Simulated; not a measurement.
# Nb(100) / 4 layers CaO / Nb(100) under bias

How does Nb(100) / 4 layers CaO / Nb(100) conduct as the bias rises, and where does the voltage fall?

Main program and level: unnamed code; plane-wave DFT, PBE+D3(BJ), PAW files; relaxation of a short slab with its lowest layers held; PAW set soft_1, in the first sound run; inputs show where later runs differ.

## Step 1: The structure

The cell holds 16 atoms: 8 Nb, 4 O and 4 Ca. Its edges and angles: a = 3.306 Å, b = 3.306 Å, c = 36.967 Å, α = 90.0°, β = 90.0°, γ = 90.0°. It derives from CaO and Nb. Vacuum lies along c.

## Step 2: Relaxing the junction's middle

The distances at the junction aren't known in advance. A short slab of four layers a side finds them cheaply; its lowest layers are held. D3(BJ) dispersion is added in case the barrier binds weakly; it also acts between the metal's atoms, where it tends to overbind.

Input file input.yaml:

```yaml
crystal:
  lattice:
    - [3.3063, 0.0, 0.0]
    - [0.0, 3.3063, 0.0]
    - [0.0, 0.0, 36.9673810114]
  atoms:
    - { symbol: Nb, position: [0.5, 0.5, 0.1623052495] }
    - { symbol: Nb, position: [0.0, 0.0, 0.2070244034] }
    - { symbol: Nb, position: [0.5, 0.5, 0.2517435573] }
    - { symbol: Nb, position: [0.0, 0.0, 0.2964627112] }
    - { symbol: O, position: [0.0, 0.0, 0.3589954044] }
    - { symbol: Ca, position: [0.5, 0.5, 0.3589954044] }
    - { symbol: O, position: [0.5, 0.5, 0.4259475932] }
    - { symbol: Ca, position: [0.0, 0.0, 0.4259475932] }
    - { symbol: O, position: [0.0, 0.0, 0.492899782] }
    - { symbol: Ca, position: [0.5, 0.5, 0.492899782] }
    - { symbol: O, position: [0.5, 0.5, 0.5598519708] }
    - { symbol: Ca, position: [0.0, 0.0, 0.5598519708] }
    - { symbol: Nb, position: [0.5, 0.5, 0.622384664] }
    - { symbol: Nb, position: [0.0, 0.0, 0.6671038179] }
    - { symbol: Nb, position: [0.5, 0.5, 0.7118229718] }
    - { symbol: Nb, position: [0.0, 0.0, 0.7565421257] }
kpoints:
  mp_grid: { grid: [8, 8, 1] }
hamiltonian:
  xc: pbe
  dispersion: d3bj
  pseudopotentials: { kind: paw, paw: { folder: soft_1 } }
scf:
  occupations: { method: fermi_dirac, width: 0.1 }
relax:
  f_tol: 0.03
  max_steps: 80
  constraints: [{ sites: [0, 1] }]
output:
  write_potential: true
  write_density: true
  volumetric_format: npy
```

The run is started by

```
> dft run input.yaml --threads 4 --pin off --max-ram 15360MiB --backend cpu --events-out ev --progress --plain --runs-dir out
```

Numbers of over 12 decimals in the logs are rounded to 6 here.

The log of the run:

```text
Warning: crystal.symmetry: narrowed to the stabiliser of the relax constraints — unitary ops 16 → 8; lowered at sites 0, 1, 14, 15 (the operations that carried what is held of a site onto what its image site leaves free; the constrained walk keeps no symmetry that its constraints do not admit)
Engine: dft, aarch64-unknown-linux-gnu
Pseudopotentials: kind: paw
Pseudopotential: Nb, paw, valence charge 13, recommended cutoff 420 eV (normal), soft_1/Nb.paw
Pseudopotential: O, paw, valence charge 6, recommended cutoff 420 eV (normal), soft_1/O.paw
Pseudopotential: Ca, paw, valence charge 10, recommended cutoff 420 eV (normal), soft_1/Ca.paw
Functional definition: PBE
  parameter kappa = 0.804
  parameter beta = 0.066725
  exchange = pbe_x(kappa = kappa, mu = beta*pi^2/3)
  correlation = pbe_c(beta = beta)
Crystal: 16 atoms, lattice volume = 404.113 Å³
Basis set: ecut = 420 eV, 7971 PW (Γ), exchange–correlation on 48×48×500 points (8 copies of the dense FFT grid, shifted against one another)
Bands: 101, of which v1, the nominal top of the filled ones, is band 84 counted from 1 (83 counted from 0)
Symmetry: 8 space group operations
k-points: 15 of 64
Non-local potential: Nb, projectors of the file, l = 0: 3, l = 1: 2, l = 2: 2, l = 3: 1
Non-local potential: O, projectors of the file, l = 0: 2, l = 1: 2, l = 2: 1
Non-local potential: Ca, projectors of the file, l = 0: 3, l = 1: 2, l = 2: 2
PAW form: soft (Blöchl's): semilocal exchange-correlation on the pseudo side does not see the compensation charge
PAW one-centre angular grid: Nb, 590 points (default); XC on 64 Gauss nodes
PAW one-centre angular grid: O, 110 points (default); XC on 64 Gauss nodes
PAW one-centre angular grid: Ca, 110 points (default); XC on 64 Gauss nodes
Initial density: superposition of atomic densities (neutral atoms: chi_scale 0, normalization atom)
Initial wavefunctions: pseudopotential atomic-orbital guess
Functional: x = pbe(κ = 0.804, μ = 0.219515), c = pbe(β = 0.066725)
SCF iter   1: F=—  HF=-45987.234799 eV  |F-HF|=—  |Δ(HF+E_count)|=         —  Δρ=9.86e-2  dr2=2.45e2  ethr=3.10e-3  ⟨swp⟩=15.0  Hψ=9480  notcnv=0
preconditioner: auto → LDOS  [metal: Δε(μ)=0.049 eV  Ē_g=5.896 eV  σ=0.100 eV  W_gap=0.12  n_scr=94 (ndim 8)  ℏωp=14.8 eV  f_vac=0.309  D(μ)=11.48/eV (n_scr^D=86)  β→1.0]
SCF iter   2: F=—  HF=-45994.160652 eV  |F-HF|=—  |Δ(HF+E_count)|=    6.93e0  Δρ=1.40e-1  dr2=1.22e3  ethr=3.10e-3  ⟨swp⟩=15.1  Hψ=11450  notcnv=0  defer=11  recentre
SCF iter   3: F=—  HF=-45973.387279 eV  |F-HF|=—  |Δ(HF+E_count)|=    2.08e1  Δρ=4.18e-2  dr2=6.34e1  ethr=3.10e-3  ⟨swp⟩=12.0  Hψ=7490  notcnv=0  defer=12
SCF iter   4: F=—  HF=-45970.935998 eV  |F-HF|=—  |Δ(HF+E_count)|=    2.45e0  Δρ=1.49e-2  dr2=5.11e0  ethr=3.10e-3  ⟨swp⟩=6.1  Hψ=3317  notcnv=0  defer=11
SCF iter   5: F=—  HF=-45970.431427 eV  |F-HF|=—  |Δ(HF+E_count)|=   5.05e-1  Δρ=5.84e-3  dr2=6.42e-1  ethr=3.04e-3  ⟨swp⟩=5.1  Hψ=2905  notcnv=0  defer=5
SCF iter   6: F=—  HF=-45970.417978 eV  |F-HF|=—  |Δ(HF+E_count)|=   1.34e-2  Δρ=9.37e-3  dr2=5.59e-1  ethr=3.82e-4  ⟨swp⟩=3.9  Hψ=2656  notcnv=0  defer=2
SCF iter   7: F=—  HF=-45970.379913 eV  |F-HF|=—  |Δ(HF+E_count)|=   3.81e-2  Δρ=4.23e-3  dr2=2.45e-1  ethr=3.33e-4  ⟨swp⟩=2.7  Hψ=2261  notcnv=0  defer=1
SCF iter   8: F=—  HF=-45970.354895 eV  |F-HF|=—  |Δ(HF+E_count)|=   2.50e-2  Δρ=8.01e-4  dr2=2.58e-2  ethr=1.46e-4  ⟨swp⟩=2.2  Hψ=2299  notcnv=0  defer=1
SCF iter   9: F=—  HF=-45970.350924 eV  |F-HF|=—  |Δ(HF+E_count)|=   3.97e-3  Δρ=4.40e-4  dr2=2.43e-3  ethr=1.54e-5  ⟨swp⟩=3.0  Hψ=2043  notcnv=0  defer=1
SCF iter  10: F=—  HF=-45970.350690 eV  |F-HF|=—  |Δ(HF+E_count)|=   2.34e-4  Δρ=1.50e-4  dr2=5.54e-4  ethr=1.45e-6  ⟨swp⟩=2.2  Hψ=2239  notcnv=0
SCF iter  11: F=—  HF=-45970.350738 eV  |F-HF|=—  |Δ(HF+E_count)|=   4.83e-5  Δρ=8.46e-5  dr2=6.24e-5  ethr=3.30e-7  ⟨swp⟩=2.1  Hψ=1840  notcnv=0
SCF iter  12: F=-45970.350733 eV  HF=-45970.350744 eV  |F-HF|=1.05e-5  |Δ(HF+E_count)|=   5.82e-6  Δρ=4.70e-5  dr2=1.47e-5  ethr=1.34e-8  ⟨swp⟩=14.7  Hψ=15549  notcnv=0
SCF 1 converged in 12 iterations: F = -45970.350733 eV  dr2 = 1.47e-5
  greatest PAW one-centre occupation: 0.998 electrons in one spin orbital (limit 2), on the Nb atom at site 14 (counted from 0), in its partial waves of l = 0
relax step   1: F+E_penalty+E_count = -45970.35073314 eV  Δ(F+E_penalty+E_count) = +0.000e0 eV  max|allowed force component| = 9.316e-1 eV/Å  Δτ_max = 0.0000 Å  (12 SCF iters, dr2 threshold 2.25e-5 eV, accepted)
Initial density: handed on by an earlier stage of this run
Initial wavefunctions: those handed on with the density
iter 1 solved again at ethr=2.11e-3 eV; its pass at ethr=3.10e-3 eV (dr2=3.55e0 eV) is discarded
SCF iter   1: F=—  HF=-45970.608582 eV  |F-HF|=—  |Δ(HF+E_count)|=         —  Δρ=1.00e-2  dr2=3.45e0  ethr=2.11e-3  ⟨swp⟩=1.2  Hψ=5579  notcnv=0  defer=2
preconditioner: auto → LDOS  [metal: Δε(μ)=0.016 eV  Ē_g=6.080 eV  σ=0.100 eV  W_gap=0.04  n_scr=94 (ndim 8)  ℏωp=15.7 eV  f_vac=0.317  D(μ)=15.14/eV (n_scr^D=114)  β→1.0]
SCF iter   2: F=—  HF=-45970.515755 eV  |F-HF|=—  |Δ(HF+E_count)|=   9.28e-2  Δρ=3.88e-3  dr2=1.00e-1  ethr=2.05e-3  ⟨swp⟩=3.7  Hψ=2248  notcnv=0  defer=3
SCF iter   3: F=—  HF=-45970.506622 eV  |F-HF|=—  |Δ(HF+E_count)|=   9.13e-3  Δρ=1.78e-3  dr2=3.31e-2  ethr=5.97e-5  ⟨swp⟩=2.9  Hψ=3343  notcnv=0  defer=2
SCF iter   4: F=—  HF=-45970.503752 eV  |F-HF|=—  |Δ(HF+E_count)|=   2.87e-3  Δρ=9.66e-4  dr2=8.32e-3  ethr=1.97e-5  ⟨swp⟩=2.2  Hψ=2034  notcnv=0  defer=2
SCF iter   5: F=—  HF=-45970.503251 eV  |F-HF|=—  |Δ(HF+E_count)|=   5.01e-4  Δρ=5.63e-4  dr2=1.83e-3  ethr=4.95e-6  ⟨swp⟩=2.1  Hψ=1833  notcnv=0  defer=1
SCF iter   6: F=—  HF=-45970.503025 eV  |F-HF|=—  |Δ(HF+E_count)|=   2.26e-4  Δρ=1.50e-4  dr2=2.60e-4  ethr=1.09e-6  ⟨swp⟩=2.6  Hψ=2035  notcnv=0  defer=1
SCF iter   7: F=—  HF=-45970.503011 eV  |F-HF|=—  |Δ(HF+E_count)|=   1.38e-5  Δρ=7.23e-5  dr2=5.74e-5  ethr=1.54e-7  ⟨swp⟩=2.0  Hψ=2075  notcnv=0  defer=1
SCF iter   8: F=-45970.503006 eV  HF=-45970.503016 eV  |F-HF|=9.80e-6  |Δ(HF+E_count)|=   4.80e-6  Δρ=4.57e-5  dr2=1.34e-5  ethr=3.23e-8  ⟨swp⟩=13.1  Hψ=14961  notcnv=0
SCF 2 converged in 8 iterations: F = -45970.503006 eV  dr2 = 1.34e-5
  greatest PAW one-centre occupation: 0.998 electrons in one spin orbital (limit 2), on the Nb atom at site 1 (counted from 0), in its partial waves of l = 0
relax step   2: F+E_penalty+E_count = -45970.50300643 eV  Δ(F+E_penalty+E_count) = -1.523e-1 eV  max|allowed force component| = 2.163e-1 eV/Å  Δτ_max = 0.1948 Å  (8 SCF iters, dr2 threshold 5.42e-5 eV, accepted)
[...]
SCF iter   3: F=—  HF=-45970.584140 eV  |F-HF|=—  |Δ(HF+E_count)|=   1.99e-2  Δρ=2.77e-3  dr2=8.83e-2  ethr=1.01e-3  ⟨swp⟩=2.0  Hψ=1652  notcnv=0  defer=2
SCF iter   4: F=—  HF=-45970.584003 eV  |F-HF|=—  |Δ(HF+E_count)|=   1.37e-4  Δρ=3.00e-3  dr2=3.62e-2  ethr=5.26e-5  ⟨swp⟩=2.0  Hψ=2174  notcnv=0  defer=2
SCF iter   5: F=—  HF=-45970.576955 eV  |F-HF|=—  |Δ(HF+E_count)|=   7.05e-3  Δρ=3.98e-4  dr2=3.60e-3  ethr=2.15e-5  ⟨swp⟩=2.0  Hψ=2061  notcnv=0  defer=2
SCF iter   6: F=—  HF=-45970.576737 eV  |F-HF|=—  |Δ(HF+E_count)|=   2.18e-4  Δρ=1.76e-4  dr2=7.81e-4  ethr=2.14e-6  ⟨swp⟩=1.9  Hψ=1880  notcnv=0  defer=2
SCF iter   7: F=—  HF=-45970.576365 eV  |F-HF|=—  |Δ(HF+E_count)|=   3.72e-4  Δρ=9.55e-5  dr2=9.15e-5  ethr=4.65e-7  ⟨swp⟩=2.0  Hψ=2004  notcnv=0  defer=2
SCF iter   8: F=—  HF=-45970.576359 eV  |F-HF|=—  |Δ(HF+E_count)|=   5.95e-6  Δρ=7.67e-5  dr2=2.55e-5  ethr=5.44e-8  ⟨swp⟩=2.4  Hψ=2285  notcnv=0  defer=2
SCF iter   9: F=-45970.576355 eV  HF=-45970.576355 eV  |F-HF|=5.80e-8  |Δ(HF+E_count)|=   3.86e-6  Δρ=1.89e-5  dr2=1.80e-6  ethr=1.74e-9  ⟨swp⟩=10.9  Hψ=13274  notcnv=0
SCF 3 converged in 9 iterations: F = -45970.576355 eV  dr2 = 1.80e-6
relax step   3: F+E_penalty+E_count = -45970.57635532 eV  Δ(F+E_penalty+E_count) = -7.335e-2 eV  max|allowed force component| = 2.208e-1 eV/Å  Δτ_max = 0.1902 Å  (9 SCF iters, dr2 threshold 2.92e-6 eV, accepted)
[...]
relax step   4: F+E_penalty+E_count = -45970.64246225 eV  Δ(F+E_penalty+E_count) = -6.611e-2 eV  max|allowed force component| = 1.227e-1 eV/Å  Δτ_max = 0.2000 Å  (9 SCF iters, dr2 threshold 3.05e-6 eV, accepted)
[...]
relax step   5: F+E_penalty+E_count = -45970.67655713 eV  Δ(F+E_penalty+E_count) = -3.409e-2 eV  max|allowed force component| = 1.014e-1 eV/Å  Δτ_max = 0.1942 Å  (9 SCF iters, dr2 threshold 4.64e-6 eV, accepted)
[...]
relax step   6: F+E_penalty+E_count = -45970.68248264 eV  Δ(F+E_penalty+E_count) = -5.926e-3 eV  max|allowed force component| = 1.055e-1 eV/Å  Δτ_max = 0.1422 Å  (9 SCF iters, dr2 threshold 3.17e-6 eV, accepted)
[...]
relax step   7: F+E_penalty+E_count = -45970.68362808 eV  Δ(F+E_penalty+E_count) = -1.145e-3 eV  max|allowed force component| = 2.989e-2 eV/Å  Δτ_max = 0.0247 Å  (7 SCF iters, dr2 threshold 7.61e-6 eV, accepted)
iter 1 solved again at ethr=7.34e-10 eV; its pass at ethr=3.10e-3 eV (dr2=1.23e-6 eV) is discarded
SCF iter   1: F=—  HF=-45970.683610 eV  |F-HF|=—  |Δ(HF+E_count)|=         —  Δρ=1.23e-5  dr2=1.24e-6  ethr=7.34e-10  ⟨swp⟩=1.7  Hψ=3672  notcnv=0  defer=1
preconditioner: auto → LDOS  [metal: Δε(μ)=0.003 eV  Ē_g=6.243 eV  σ=0.100 eV  W_gap=0.01  n_scr=94 (ndim 8)  ℏωp=15.7 eV  f_vac=0.335  D(μ)=14.98/eV (n_scr^D=114)  β→1.0]
SCF iter   2: F=—  HF=-45970.683629 eV  |F-HF|=—  |Δ(HF+E_count)|=   1.88e-5  Δρ=1.50e-5  dr2=1.18e-6  ethr=7.34e-10  ⟨swp⟩=2.8  Hψ=2880  notcnv=0  defer=1
SCF iter   3: F=—  HF=-45970.683629 eV  |F-HF|=—  |Δ(HF+E_count)|=   7.13e-9  Δρ=9.11e-6  dr2=5.35e-7  ethr=7.03e-10  ⟨swp⟩=2.0  Hψ=1791  notcnv=0  defer=1
SCF iter   4: F=—  HF=-45970.683629 eV  |F-HF|=—  |Δ(HF+E_count)|=   3.62e-9  Δρ=3.84e-6  dr2=1.53e-7  ethr=3.18e-10  ⟨swp⟩=2.0  Hψ=1960  notcnv=0  defer=1
SCF iter   5: F=-45970.683629 eV  HF=-45970.683629 eV  |F-HF|=1.34e-8  |Δ(HF+E_count)|=   1.35e-8  Δρ=1.80e-6  dr2=2.06e-8  ethr=5.95e-11  ⟨swp⟩=10.3  Hψ=10595  notcnv=0
SCF 8 converged in 5 iterations: F = -45970.683629 eV  dr2 = 2.06e-8
relax step   8: F+E_penalty+E_count = -45970.68362907 eV  Δ(F+E_penalty+E_count) = -9.815e-7 eV  max|allowed force component| = 2.968e-2 eV/Å  Δτ_max = 0.0000 Å  (5 SCF iters, accepted)
NSCF: frozen V_eff on 15 k-points
the band table was solved once a step of the walk had ended and its energy, with any forces and stress, was formed, with the checks that follow a solve (6729 applications of the Hamiltonian). They found nothing against the state; the energy, forces and stress were not computed again (output.eigenvalues in the input reference)
WARN: The output density's exchange-correlation potential varies sharply where the density is thin. Do not read a vacuum level from v_tot or v_xc, or from such a field of the output density. On a cell that repeats whose density bears no net charge and no dipole along the vacuum's axis use v_es (v_loc + v_h of the components); under efield.dipole_correction with no amplitude use v_es + v_field, which holds any externa [...]
SCF converged after 5 iterations
Free energy (F): -45970.683629 eV
Harris-Foulkes:  -45970.683629 eV  (|F-HF|=1.34e-8)
Internal energy: -45970.196123 eV  (E = F + TS)
E sigma→0 (E₀):  -45970.439876 eV
Entropy (-TS):   -0.487506 eV (-30.469 meV/atom)
Fermi energy:    8.172719 eV
--- Per-component energies (eV) ---
  E_band       = -2152.783087
  E_kinetic    = 4692.947435
  E_local      = -199272.067232  (includes V_loc(G=0)·N_el)
  E_nonlocal   = 1334.641835
  E_hartree    = 97555.783112
  E_xc         = -2130.533932
  E_vxc        = -2614.734993  (∫ρ·V_xc dr)
  E_paw        = -28770.804729  (= ΣΔE_a)
  E_vpaw       = -1405.142436  (= ΣTr[D̂ρ^β])
  E_aug_tail   = 0.003345  (compensation charges beyond the density's cutoff)
  E_ewald      = 80626.820623
  E_disp       = -6.986580  (pairwise vdW)
  E_smearing   = -0.487506  (= −TS)
  E_closure    = 0.000000  (closes the sum)
  Σ components = -45970.683629   (vs F -45970.683629, Δ=0.00e0)
--- Forces (eV/Å), atoms counted from 1 ---
  atom   1  Nb    -0.00000000     0.00000000     0.86073371
  atom   2  Nb     0.00000000     0.00000000    -0.85017325
  atom   3  Nb    -0.00000000     0.00000000    -0.00239824
  atom   4  Nb     0.00000000     0.00000000    -0.01506390
  atom   5  O     -0.00000000     0.00000000     0.00107015
  atom   6  Ca     0.00000000     0.00000000    -0.00390598
  atom   7  O      0.00000000     0.00000000     0.00495252
  atom   8  Ca     0.00000000     0.00000000     0.00130489
  atom   9  O      0.00000000     0.00000000     0.00502087
  atom  10  Ca     0.00000000     0.00000000    -0.01191354
  atom  11  O     -0.00000000     0.00000000     0.00554905
  atom  12  Ca    -0.00000000     0.00000000     0.00390946
  atom  13  Nb     0.00000000     0.00000000    -0.01435686
  atom  14  Nb     0.00000000     0.00000000    -0.01261663
  atom  15  Nb    -0.00000000     0.00000000     0.02968094
  atom  16  Nb     0.00000000     0.00000000    -0.00176058
  max |Σ_I F_I| component: 3.26e-5 eV/Å
--- Band table (eV; the first three rows and the last of 15) ---
  k-point 0: bands = [... 80 lower, 8.2928, 8.3252, 8.3252, 8.4000, 8.4330, 8.4330, 8.5954, 8.5954, ... 13 higher]
  k-point 1: bands = [... 80 lower, 7.8928, 8.0718, 8.0781, 8.1890, 8.5998, 8.6563, 8.7079, 8.7186, ... 13 higher]
  k-point 2: bands = [... 80 lower, 7.4910, 7.5400, 8.0623, 8.1702, 8.3270, 8.4872, 8.5234, 8.6546, ... 13 higher]
  k-point 14: bands = [... 80 lower, 7.5600, 7.5600, 7.6448, 7.6448, 8.7815, 8.7815, 9.2000, 9.2000, ... 13 higher]
--- Relaxed structure (8 steps of the walk, 8 accepted, 0 SCFs on fresh bases) ---
  F+E_penalty+E_count = -45970.68362907 eV   max|allowed force component| = 2.968e-2 eV/Å
  atoms:
    - { symbol: Nb, position: [0.500000, 0.500000, 0.1623052495] }
    - { symbol: Nb, position: [0.0, 0.0, 0.207024] }
    - { symbol: Nb, position: [0.500000, 0.500000, 0.250855] }
    - { symbol: Nb, position: [0.0, 0.0, 0.291842] }
    - { symbol: O, position: [0, 0.0, 0.351802] }
    - { symbol: Ca, position: [0.500000, 0.500000, 0.351898] }
    - { symbol: O, position: [0.500000, 0.500000, 0.417379] }
    - { symbol: Ca, position: [0, 0.0, 0.417292] }
    - { symbol: O, position: [0, 0.0, 0.482510] }
    - { symbol: Ca, position: [0.500000, 0.500000, 0.482503] }
    - { symbol: O, position: [0.500000, 0.500000, 0.548122] }
    - { symbol: Ca, position: [0, 0.0, 0.547904] }
    - { symbol: Nb, position: [0.500000, 0.500000, 0.607892] }
    - { symbol: Nb, position: [0, 0.0, 0.648259] }
    - { symbol: Nb, position: [0.500000, 0.500000, 0.693193] }
    - { symbol: Nb, position: [0, 0.0, 0.732667] }
```

Elapsed: 3 min, on 4 threads of Arm Neoverse V1, shared host; peak memory 1.3 GiB.

Relaxation path:

| step | energy less that of the first step (eV) | largest force component (eV/Å) |
| --- | --- | --- |
| 1 | 0.0000 | 0.9316 |
| 2 | -0.1523 | 0.2163 |
| 3 | -0.2256 | 0.2208 |
| 4 | -0.2917 | 0.1227 |
| 5 | -0.3258 | 0.1014 |
| 6 | -0.3317 | 0.1055 |
| 7 | -0.3329 | 0.0299 |
| 8 | -0.3329 | 0.0297 |

The atoms that moved most (Å):

```
atom     dx     dy      dz  length
Nb16  0.000  0.000  -0.883   0.883
Nb14  0.000  0.000  -0.697   0.697
Nb15  0.000  0.000  -0.689   0.689
Nb13  0.000  0.000  -0.536   0.536
Ca12  0.000  0.000  -0.442   0.442
 O11  0.000  0.000  -0.434   0.434
Ca10  0.000  0.000  -0.384   0.384
  O9  0.000  0.000  -0.384   0.384
```

Numbers from this step:

| Property | Result |
| --- | --- |
| free energy | -45970.6836 eV |
| energy at zero smearing | -45970.4399 eV |
| Fermi energy | 8.173 eV |

The largest force component on a free atom ends at 0.030 eV/Å, under the tolerance of 0.03, after 8 steps.

(Continued in part 2 of 2.)

[Logs are printed without paths, hosts, clocks, repeated set-up lines and the standing remarks that a program may print on its own settings, such as how far it seeks lower states.]

[Hosts, paths, dates, database ids (printed as entryN), source tags and the programs' standing remarks are cut or masked in the printed files.]
